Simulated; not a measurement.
## KYTeSe (built on the sites of a database entry of KYTe2): from the cell to its phonons

Wanted: phonon frequencies of KYTeSe (built on the sites of a database entry of KYTe2) and what follows from them.

Main program and level: unnamed code; DFT PBEsol, scalar-relativistic, plane waves, norm-conserving pseudopotentials.

The structure was built from a prototype and need not be the compound's stable phase.

### 1. The structure

It takes space group R3m (No. 160, trigonal). The conventional cell has a = 4.442 Å, b = 4.442 Å, c = 24.209 Å, α = 90.00°, β = 90.00°, γ = 120.00°. Nearest to K lie 3 Te at 3.47 Å and 3 Se at 3.47 Å. Y has 3 Se at 3.07 Å and 3 Te at 3.07 Å nearest. Se has 3 Y at 3.07 Å and 3 K at 3.47 Å nearest. Te has 3 Y at 3.07 Å and 3 K at 3.47 Å nearest. Farther neighbours and most contacts between anions are not listed.

As a file:

```
K Y Se Te
1.0
     2.22090    1.28224    8.06973
    -2.22090    1.28224    8.06973
     0.00000   -2.56448    8.06973
K Y Se Te
1 1 1 1
Direct
  0.50000 0.50000 0.50000
  0.00000 0.00000 0.00000
  0.26334 0.26334 0.26334
  0.73666 0.73666 0.73666
```

### 2. Rough relaxation

A rough relaxation comes first, because large forces or stress need no tight tolerances yet.

Input file input.yaml:

```yaml
crystal:
  lattice:
    - [2.2209, 1.28224, 8.06973]
    - [-2.2209, 1.28224, 8.06973]
    - [0.0, -2.56448, 8.06973]
  atoms:
    - { symbol: K, position: [0.5, 0.5, 0.5] }
    - { symbol: "Y", position: [0.0, 0.0, 0.0] }
    - { symbol: Se, position: [0.26334175, 0.26334175, 0.26334175] }
    - { symbol: Te, position: [0.73665825, 0.73665825, 0.73665825] }
kpoints:
  mp_grid: { grid: [6, 6, 6] }
hamiltonian:
  xc: pbesol
  pseudopotentials: { kind: nc }
scf:
  occupations: { method: gaussian, width: 0.1 }
output:
  forces: true
  stress: true
  eigenvalues: true
relax:
  adjacent_minimum: "off"
  f_tol: 0.05
  max_steps: 80
  cell: { stress_tol: 0.5 }
```

Started as:

```
dft run input.yaml --threads 8 --pin off --max-ram 14336MiB --backend cpu --events-out ev --progress --plain --runs-dir out
```

Numbers of over 12 decimals in the logs are rounded to 6 here.

Log:

```text
The last accepted step is kept in <dir> (removed where the run ends without a failure and the disk answers)
[...]
cell:  # Å, volume = 124.2200 Å³
    - [2.136894, 1.233736, 7.852988]
    - [-2.136894, 1.233736, 7.852988]
    - [0, -2.467472, 7.852988]
  atoms:
    - { symbol: K, position: [0.504587, 0.504587, 0.504587] }
    - { symbol: Y, position: [-0.00584764, -0.00584764, -0.00584764] }
    - { symbol: Se, position: [0.264525, 0.264525, 0.264525] }
    - { symbol: Te, position: [0.736735, 0.736735, 0.736735] }
[key lines of the parts left out:]
SCF converged after 4 iterations
Free energy (F): -8074.363445 eV
Fermi energy:    7.985177 eV
P = ⅓ Tr σ = 0.0072 GPa (0.072 kbar)
```

Elapsed: 27 s, on 8 threads of AMD EPYC 9R14 (Zen 4), shared host; peak memory 1.5 GiB.

Relaxation path:

| step | energy less that of the first step (eV) | largest force component (eV/Å) | pressure (GPa) | volume (Å³) |
| --- | --- | --- | --- | --- |
| 1 | 0.0000 | 1.1955 | -3.46 | 137.88 |
| 2 | -0.2356 | 0.6105 | -0.51 | 128.44 |
| 3 | -0.2838 | 0.1325 | -0.34 | 126.36 |
| 4 | -0.2894 | 0.0972 | -0.08 | 123.99 |
| 5 | -0.2908 | 0.0092 | 0.01 | 124.22 |
| 6* | -0.2904 | 0.0092 | 0.01 | 124.22 |

Relaxation steps marked * repeat the geometry before them on a plane-wave basis chosen anew for their cell, so energy and pressure can jump there.

The run keeps the 6 symmetry operations that it works with, so distortions that break them were not tested.

| conventional cell, symmetrised | before | after | change |
| --- | --- | --- | --- |
| a (Å) | 4.442 | 4.274 | -3.8 % |
| b (Å) | 4.442 | 4.274 | -3.8 % |
| c (Å) | 24.209 | 23.559 | -2.7 % |
| volume (Å³/atom) | 34.47 | 31.05 | -9.9 % |

The atoms that moved most (Å, as changes of fractional coordinates times the final cell):

| atom | dx | dy | dz | length |
| --- | --- | --- | --- | --- |
| Y2 | 0.000 | 0.000 | -0.138 | 0.138 |
| K1 | 0.000 | 0.000 | 0.108 | 0.108 |
| Se3 | 0.000 | 0.000 | 0.028 | 0.028 |

The relaxed structure:

```cif
data_structure
_symmetry_space_group_name_H-M 'P 1'
_symmetry_Int_Tables_number 1
_cell_length_a 8.2315
_cell_length_b 8.2315
_cell_length_c 8.2315
_cell_angle_alpha 30.093
_cell_angle_beta 30.093
_cell_angle_gamma 30.093
_cell_volume 124.22
loop_
_atom_site_label
_atom_site_type_symbol
_atom_site_fract_x
_atom_site_fract_y
_atom_site_fract_z
_atom_site_occupancy
K1 K 0.50459 0.50459 0.50459 1
Y2 Y 0.99415 0.99415 0.99415 1
Se3 Se 0.26453 0.26453 0.26453 1
Te4 Te 0.73674 0.73674 0.73674 1
```

This step gave:

```
pressure           : 0.007160 GPa
gap on the k-mesh  : 1.229 eV
volume per atom    : 31.05 Å³
direct gap on mesh : 2.124 eV
```

In this step the volume went from 34.47 to 31.05 Å³/atom.

### 3. Relaxation

Harmonic phonons are second derivatives at a point where the forces vanish, and they are wanted at zero stress, so atoms and cell are relaxed first.

Input file input.yaml:

```yaml
crystal:
  lattice:
    - [2.1368935996, 1.233736095, 7.85298838]
    - [-2.1368935996, 1.233736095, 7.85298838]
    - [0.0, -2.46747219, 7.85298838]
  atoms:
    - { symbol: K, position: [0.5045872625, 0.5045872625, 0.5045872625] }
    - { symbol: "Y", position: [-0.005847641, -0.005847641, -0.005847641] }
    - { symbol: Se, position: [0.2645251818, 0.2645251818, 0.2645251818] }
    - { symbol: Te, position: [0.7367351966, 0.7367351966, 0.7367351966] }
kpoints:
  mp_grid: { grid: [6, 6, 6] }
hamiltonian:
  xc: pbesol
  pseudopotentials: { kind: nc }
scf:
  occupations: { method: gaussian, width: 0.02 }
output:
  forces: true
  stress: true
  eigenvalues: true
  write_density: true
  write_potential: true
  elf: true
  volumetric_format: npy
relax:
  adjacent_minimum: "off"
  f_tol: 0.005
  max_steps: 80
  cell: { stress_tol: 0.05 }
```

Log:

```text
[...]
Crystal: 4 atoms, lattice volume = 124.220 Å³
Basis set: ecut = 1170.089609 eV, 11263 PW (Γ), FFT grids on a1−a2, a2, −a2+a3, exchange–correlation on 96×192×96 points (8 copies of the dense FFT grid, shifted against one another)
Bands: 32, of which v1, the nominal top of the filled ones, is band 26 counted from 1 (25 counted from 0)
Symmetry: 6 space group operations
[...]
k-points: 32 of 216 (time reversal used)
[...]
SCF iter   1: F=—  HF=-8076.656173 eV  |F-HF|=—  |Δ(HF+E_count)|=         —  Δρ=5.21e-2  dr2=7.29e0  ethr=3.10e-3  ⟨swp⟩=12.4  Hψ=6080  notcnv=0
[...]
SCF iter   9: F=-8074.363445 eV  HF=-8074.363445 eV  |F-HF|=1.09e-8  |Δ(HF+E_count)|=   4.00e-7  Δρ=6.50e-6  dr2=5.64e-8  ethr=1.92e-10  ⟨swp⟩=23.8  Hψ=10374  notcnv=0
SCF 1 converged in 9 iterations: F = -8074.363445 eV  dr2 = 5.64e-8
relax step   1: F+E_penalty+E_count = -8074.36344543 eV  Δ(F+E_penalty+E_count) = +0.000e0 eV  max|allowed force component| = 9.099e-3 eV/Å  Δτ_max = 0.0000 Å  P = +0.007 GPa  Ω = 124.220 Å³  (9 SCF iters, dr2 threshold 1.00e-7 eV, accepted)
Crystal: 4 atoms, lattice volume = 124.254 Å³
[...]
SCF iter   5: F=-8074.363459 eV  HF=-8074.363459 eV  |F-HF|=1.00e-11  |Δ(HF+E_count)|=   4.30e-9  Δρ=1.00e-6  dr2=1.90e-9  ethr=9.95e-12  ⟨swp⟩=11.7  Hψ=7573  notcnv=0
SCF 2 converged in 5 iterations: F = -8074.363459 eV  dr2 = 1.90e-9
relax step   2: F+E_penalty+E_count = -8074.36345948 eV  Δ(F+E_penalty+E_count) = -1.405e-5 eV  max|allowed force component| = 1.173e-2 eV/Å  Δτ_max = 0.0016 Å  P = -0.024 GPa  Ω = 124.254 Å³  energy of the carried Pulay correction = -1.657e-6 eV  (5 SCF iters, dr2 threshold 5.17e-9 eV, accepted)
Crystal: 4 atoms, lattice volume = 124.212 Å³
Basis set: ecut = 1170.089609 eV, 11251 PW (Γ), FFT grids on a1−a2, a2, −a2+a3, exchange–correlation on 96×192×96 points (8 copies of the dense FFT grid, shifted against one another)
[...]
SCF iter   4: F=-8074.363473 eV  HF=-8074.363473 eV  |F-HF|=1.61e-9  |Δ(HF+E_count)|=   5.29e-9  Δρ=1.25e-6  dr2=3.46e-9  ethr=1.65e-11  ⟨swp⟩=12.4  Hψ=7875  notcnv=0
SCF 3 converged in 4 iterations: F = -8074.363473 eV  dr2 = 3.46e-9
relax step   3: F+E_penalty+E_count = -8074.36347326 eV  Δ(F+E_penalty+E_count) = -1.377e-5 eV  max|allowed force component| = 1.425e-3 eV/Å  Δτ_max = 0.0011 Å  P = -0.008 GPa  Ω = 124.212 Å³  energy of the carried Pulay correction = +3.621e-7 eV  (4 SCF iters, dr2 threshold 8.60e-9 eV, accepted)
[...]
SCF iter   6: F=-8074.363473 eV  HF=-8074.363473 eV  |F-HF|=1.82e-11  |Δ(HF+E_count)|=  1.55e-11  Δρ=8.23e-8  dr2=2.27e-11  ethr=1.00e-12  ⟨swp⟩=6.7  Hψ=5077  notcnv=0
SCF 4 converged in 6 iterations: F = -8074.363473 eV  dr2 = 2.27e-11
relax step   4: F+E_penalty+E_count = -8074.36347264 eV  Δ(F+E_penalty+E_count) = +6.117e-7 eV  max|allowed force component| = 1.429e-3 eV/Å  Δτ_max = 0.0000 Å  P = -0.008 GPa  Ω = 124.212 Å³  stress off target by 9.25e-3 GPa  SCF on the basis re-selected at this cell (its energy is not comparable with the rows above)  (6 SCF iters)
[...]
SCF converged after 6 iterations
Free energy (F): -8074.363473 eV
[...]
Internal energy: -8074.363473 eV  (E = F + TS)
E sigma→0 (E₀):  -8074.363473 eV
Fermi energy:    7.985066 eV
[...]
--- Forces (eV/Å), atoms counted from 1 ---
  atom   1  K      0.00000000     0.00000000     0.00142821
  atom   2  Y     -0.00000000    -0.00000000    -0.00103203
  atom   3  Se    -0.00000000    -0.00000000     0.00067631
  atom   4  Te     0.00000000     0.00000000    -0.00107654
  max |Σ_I F_I| component: 4.05e-6 eV/Å
--- Stress (GPa, compression-positive) ---
       -0.007293       0.000000       0.000000
        0.000000      -0.007293      -0.000000
        0.000000      -0.000000      -0.009247
  P = ⅓ Tr σ = -0.0079 GPa (-0.079 kbar)
--- Band table (eV; the first three rows and the last of 32) ---
  k-point 0: bands = [... 22 lower, 5.3247, 6.6681, 7.3699, 7.3699, 9.6367, 9.6367, 9.6594, 10.0633, ... 2 higher]
  k-point 1: bands = [... 22 lower, 5.3672, 6.1187, 6.7400, 6.9996, 9.4344, 10.0086, 10.1302, 10.7426, ... 2 higher]
  k-point 2: bands = [... 22 lower, 5.0963, 5.4042, 6.2560, 6.5641, 9.0767, 10.7248, 10.7291, 11.1965, ... 2 higher]
  k-point 31: bands = [... 22 lower, 5.3607, 5.6396, 7.2488, 7.2488, 9.6731, 9.6731, 9.8894, 11.0613, ... 2 higher]
--- Relaxed structure (3 steps of the walk, 3 accepted, 1 SCFs on fresh bases) ---
[...]
cell:  # Å, volume = 124.2124 Å³
    - [2.137823, 1.234272, 7.845689]
    - [-2.137823, 1.234272, 7.845689]
    - [-2.8755730748263414e-19, -2.468545, 7.845689]
  atoms:
    - { symbol: K, position: [0.504585, 0.504585, 0.504585] }
    - { symbol: Y, position: [-0.00586951, -0.00586951, -0.00586951] }
    - { symbol: Se, position: [0.264485, 0.264485, 0.264485] }
    - { symbol: Te, position: [0.736800, 0.736800, 0.736800] }
```

Run time: 19 s. Hardware: 8 threads; peak memory 1.4 GiB; 2.3 min of CPU time.

Step by step:

| step | energy less that of the first step (eV) | largest force component (eV/Å) | pressure (GPa) | volume (Å³) |
| --- | --- | --- | --- | --- |
| 1 | 0.0000 | 0.0091 | 0.01 | 124.22 |
| 2 | 0.0000 | 0.0117 | -0.02 | 124.25 |
| 3 | 0.0000 | 0.0014 | -0.01 | 124.21 |
| 4* | 0.0000 | 0.0014 | -0.01 | 124.21 |

Relaxation steps marked * repeat the geometry before them on a plane-wave basis chosen anew for their cell, so energy and pressure can jump there.

The run keeps the 6 symmetry operations that it works with, so distortions that break them were not tested.

| conventional cell, symmetrised | before | after | change |
| --- | --- | --- | --- |
| a (Å) | 4.274 | 4.276 | +0.0 % |
| b (Å) | 4.274 | 4.276 | +0.0 % |
| c (Å) | 23.559 | 23.537 | -0.1 % |
| volume (Å³/atom) | 31.05 | 31.05 | -0.0 % |

The relaxed structure:

```
K Y Se Te
1.0
     2.13782    1.23427    7.84569
    -2.13782    1.23427    7.84569
     0.00000   -2.46854    7.84569
K Y Se Te
1 1 1 1
Direct
  0.50458 0.50458 0.50458
  0.99413 0.99413 0.99413
  0.26448 0.26448 0.26448
  0.73680 0.73680 0.73680
```

Numbers from this step:

| Quantity | Value |
| --- | --- |
| pressure | -0.007945 GPa |
| gap on the k-mesh | 1.230 eV |
| direct gap on mesh | 2.126 eV |

ELF in the ac plane of the conventional cell at fractional y = 0.000, with atoms of K and Y and Se and Te within 0.2 Å of it. It is the smooth field of the valence electrons, not physical close to the nuclei.

Ten even steps from '0' (0.02) to '9' (0.78), each cell a mean:
```
77533466532467
01257888887410
00135666654210
00000011100000
65310011100246
66886300147876
24588410269743
67642000013577
11123444432111
00257999986310
11124788753111
79851011103798
79951011003798
21114688752111
00136788875200
22211112111122
66775200136766
24468621488443
66786310257866
66420011101256
00000011100000
00134556554200
32135889874223
58941234312796
```
Columns run along a (4.3 Å), rows up along c (23.5 Å), edges of the conventional cell, whose origin can differ from the input's. Atoms in or near the plane, at fractional coordinates: K at (0.00, 0.50), Y at (0.00, 0.01), Se at (0.00, 0.74), Te at (0.00, 0.26).

Electrostatic potential energy in the ac plane of the conventional cell at fractional y = 0.000, with atoms of K and Y and Se and Te within 0.2 Å of it. With pseudopotentials it is smooth inside the atoms' cores, unlike the true potential.

Ten even steps from '_' (-68 eV) to '@' (12 eV), each cell a mean:
```
--==##%%@@@@@@@@@@@@@@%%++==
@@@@@@@@@@@@@@@@@@@@@@@@@@@@
@@@@@@@@@@@@@@@@@@@@@@@@@@@@
@@@@@@@@@@@@@@@@@@@@@@@@@@@@
@@@@@@@@@@@@@@@@@@@@@@@@@@@@
++**%%@@@@@@@@@@@@@@@@@@##++
__::**%%@@@@@@@@@@@@@@##==..
@@@@@@@@@@@@@@%%@@@@@@@@@@@@
@@@@@@@@@@@@@@@@@@@@@@@@@@@@
@@@@@@@@@@@@@@@@@@@@@@@@@@@@
@@@@@@@@@@@@@@@@@@@@@@@@@@@@
--==##@@@@@@@@@@@@@@@@%%++--
::--##%%@@@@@@@@@@@@@@%%++::
@@@@@@@@@@@@@@@@@@@@@@@@@@@@
@@@@@@@@@@@@@@@@@@@@@@@@@@@@
@@@@@@@@@@@@@@%%@@@@@@@@@@@@
##%%%%@@@@@@@@@@@@@@@@@@%%##
____==##@@@@@@@@@@@@%%**::__
++**%%@@@@@@@@@@@@@@@@%%##**
@@@@@@@@@@@@@@@@@@@@@@@@@@@@
@@@@@@@@@@@@@@@@@@@@@@@@@@@@
@@@@@@@@@@@@@@@@@@@@@@@@@@@@
%%%%@@@@@@@@@@@@@@@@@@@@%%%%
__..==##@@@@@@@@@@@@%%**::__
```
Columns run along a (4.3 Å; values clipped at the 3rd and 97th percentile), rows up along c (23.5 Å), edges of the conventional cell, whose origin can differ from the input's. Atoms in or near the plane, at fractional coordinates: K at (0.00, 0.50), Y at (0.00, 0.01), Se at (0.00, 0.74), Te at (0.00, 0.26).

Valence density in the ac plane of the conventional cell at fractional y = 0.000, with atoms of K and Y and Se and Te within 0.2 Å of it. It is the smooth field of the valence electrons, not physical close to the nuclei.

Ten steps, logarithmic in the rise over the least value, from '_' (0.01 × 1e0 e/Å³) to '@' (9.72 × 1e0 e/Å³), each cell a mean:
```
****==::............::--++**
__......::::::::::::......__
________..............______
____________......__________
....________....________....
%%##==::..________..::--++##
@@@@**==::..____....--==%%@@
----::::..............::::--
______....::::::::....______
______..::::----::::....____
....____..............____..
****++::..__________..==****
****++--..__________..==****
....____..............__....
______....::::::::::..______
______......::::::......____
++==--::::..........::----==
%%@@**==::....__..::--++%%@@
##++==::....______..::--==**
....________....__________..
____________......__________
________..............______
--::::....::::::::::....::--
**##**--............::++##**
```
Columns run along a (4.3 Å), rows up along c (23.5 Å), edges of the conventional cell, whose origin can differ from the input's. Atoms in or near the plane, at fractional coordinates: K at (0.00, 0.50), Y at (0.00, 0.01), Se at (0.00, 0.74), Te at (0.00, 0.26).

In this step the volume went from 31.05 to 31.05 Å³/atom.

### 4. Tight relaxation

Phonons need a cell at rest on their own settings, so the relaxation is repeated with tight tolerances on forces and stress, using the mesh and the filling of the phonon run that follows.

Input file input.yaml:

```yaml
crystal:
  lattice:
    - [2.13782254, 1.234272419, 7.8456894367]
    - [-2.13782254, 1.234272419, 7.8456894367]
    - [0.0, -2.4685448379, 7.8456894367]
  atoms:
    - { symbol: K, position: [0.5045848384, 0.5045848384, 0.5045848384] }
    - { symbol: "Y", position: [-0.0058695086, -0.0058695086, -0.0058695086] }
    - { symbol: Se, position: [0.2644849861, 0.2644849861, 0.2644849861] }
    - { symbol: Te, position: [0.7367996839, 0.7367996839, 0.7367996839] }
kpoints:
  mp_grid: { grid: [6, 6, 6] }
hamiltonian:
  xc: pbesol
  pseudopotentials: { kind: nc }
scf:
  occupations: { method: fixed }
output:
  forces: true
  stress: true
  eigenvalues: true
relax:
  adjacent_minimum: "off"
  f_tol: 0.001
  max_steps: 60
  cell: { stress_tol: 0.01 }
```

Log:

```text
[...]
Crystal: 4 atoms, lattice volume = 124.212 Å³
Basis set: ecut = 1170.089609 eV, 11251 PW (Γ), FFT grids on a1−a3, a2−a3, a3, exchange–correlation on 96×96×192 points (8 copies of the dense FFT grid, shifted against one another)
Bands: 32, of which v1, the nominal top of the filled ones, is band 26 counted from 1 (25 counted from 0)
Symmetry: 6 space group operations
[...]
cell:  # Å, volume = 124.1895 Å³
    - [2.137715, 1.234210, 7.845033]
    - [-2.137715, 1.234210, 7.845033]
    - [0, -2.468421, 7.845033]
  atoms:
    - { symbol: K, position: [0.504601, 0.504601, 0.504601] }
    - { symbol: Y, position: [-0.00587831, -0.00587831, -0.00587831] }
    - { symbol: Se, position: [0.264481, 0.264481, 0.264481] }
    - { symbol: Te, position: [0.736797, 0.736797, 0.736797] }
[key lines of the parts left out:]
SCF converged after 10 iterations
Free energy (F): -8074.363474 eV
Fermi energy:    7.372412 eV
P = ⅓ Tr σ = -0.0002 GPa (-0.002 kbar)
```

Wall time 17 s (8 threads); peak memory 1.4 GiB.

Little changed from the start: no atom moved by 0.005 Å and no cell edge by 0.1 %.

Numbers from this step:

- pressure: -1.71e-4 GPa
- direct gap on mesh: 2.125 eV

The largest force component left is 0.61 meV/Å and the pressure is 0.000 GPa, within the tolerances set. The cell now holds 31.05 Å³/atom.

[end of part 1 of 2]

[Logs are printed without paths, hosts, clocks, repeated set-up lines and the standing remarks that a program may print on its own settings, such as how far it seeks lower states.]

[Hosts, paths, dates, database ids (printed as entryN), source tags and the programs' standing remarks are cut or masked in the printed files.]
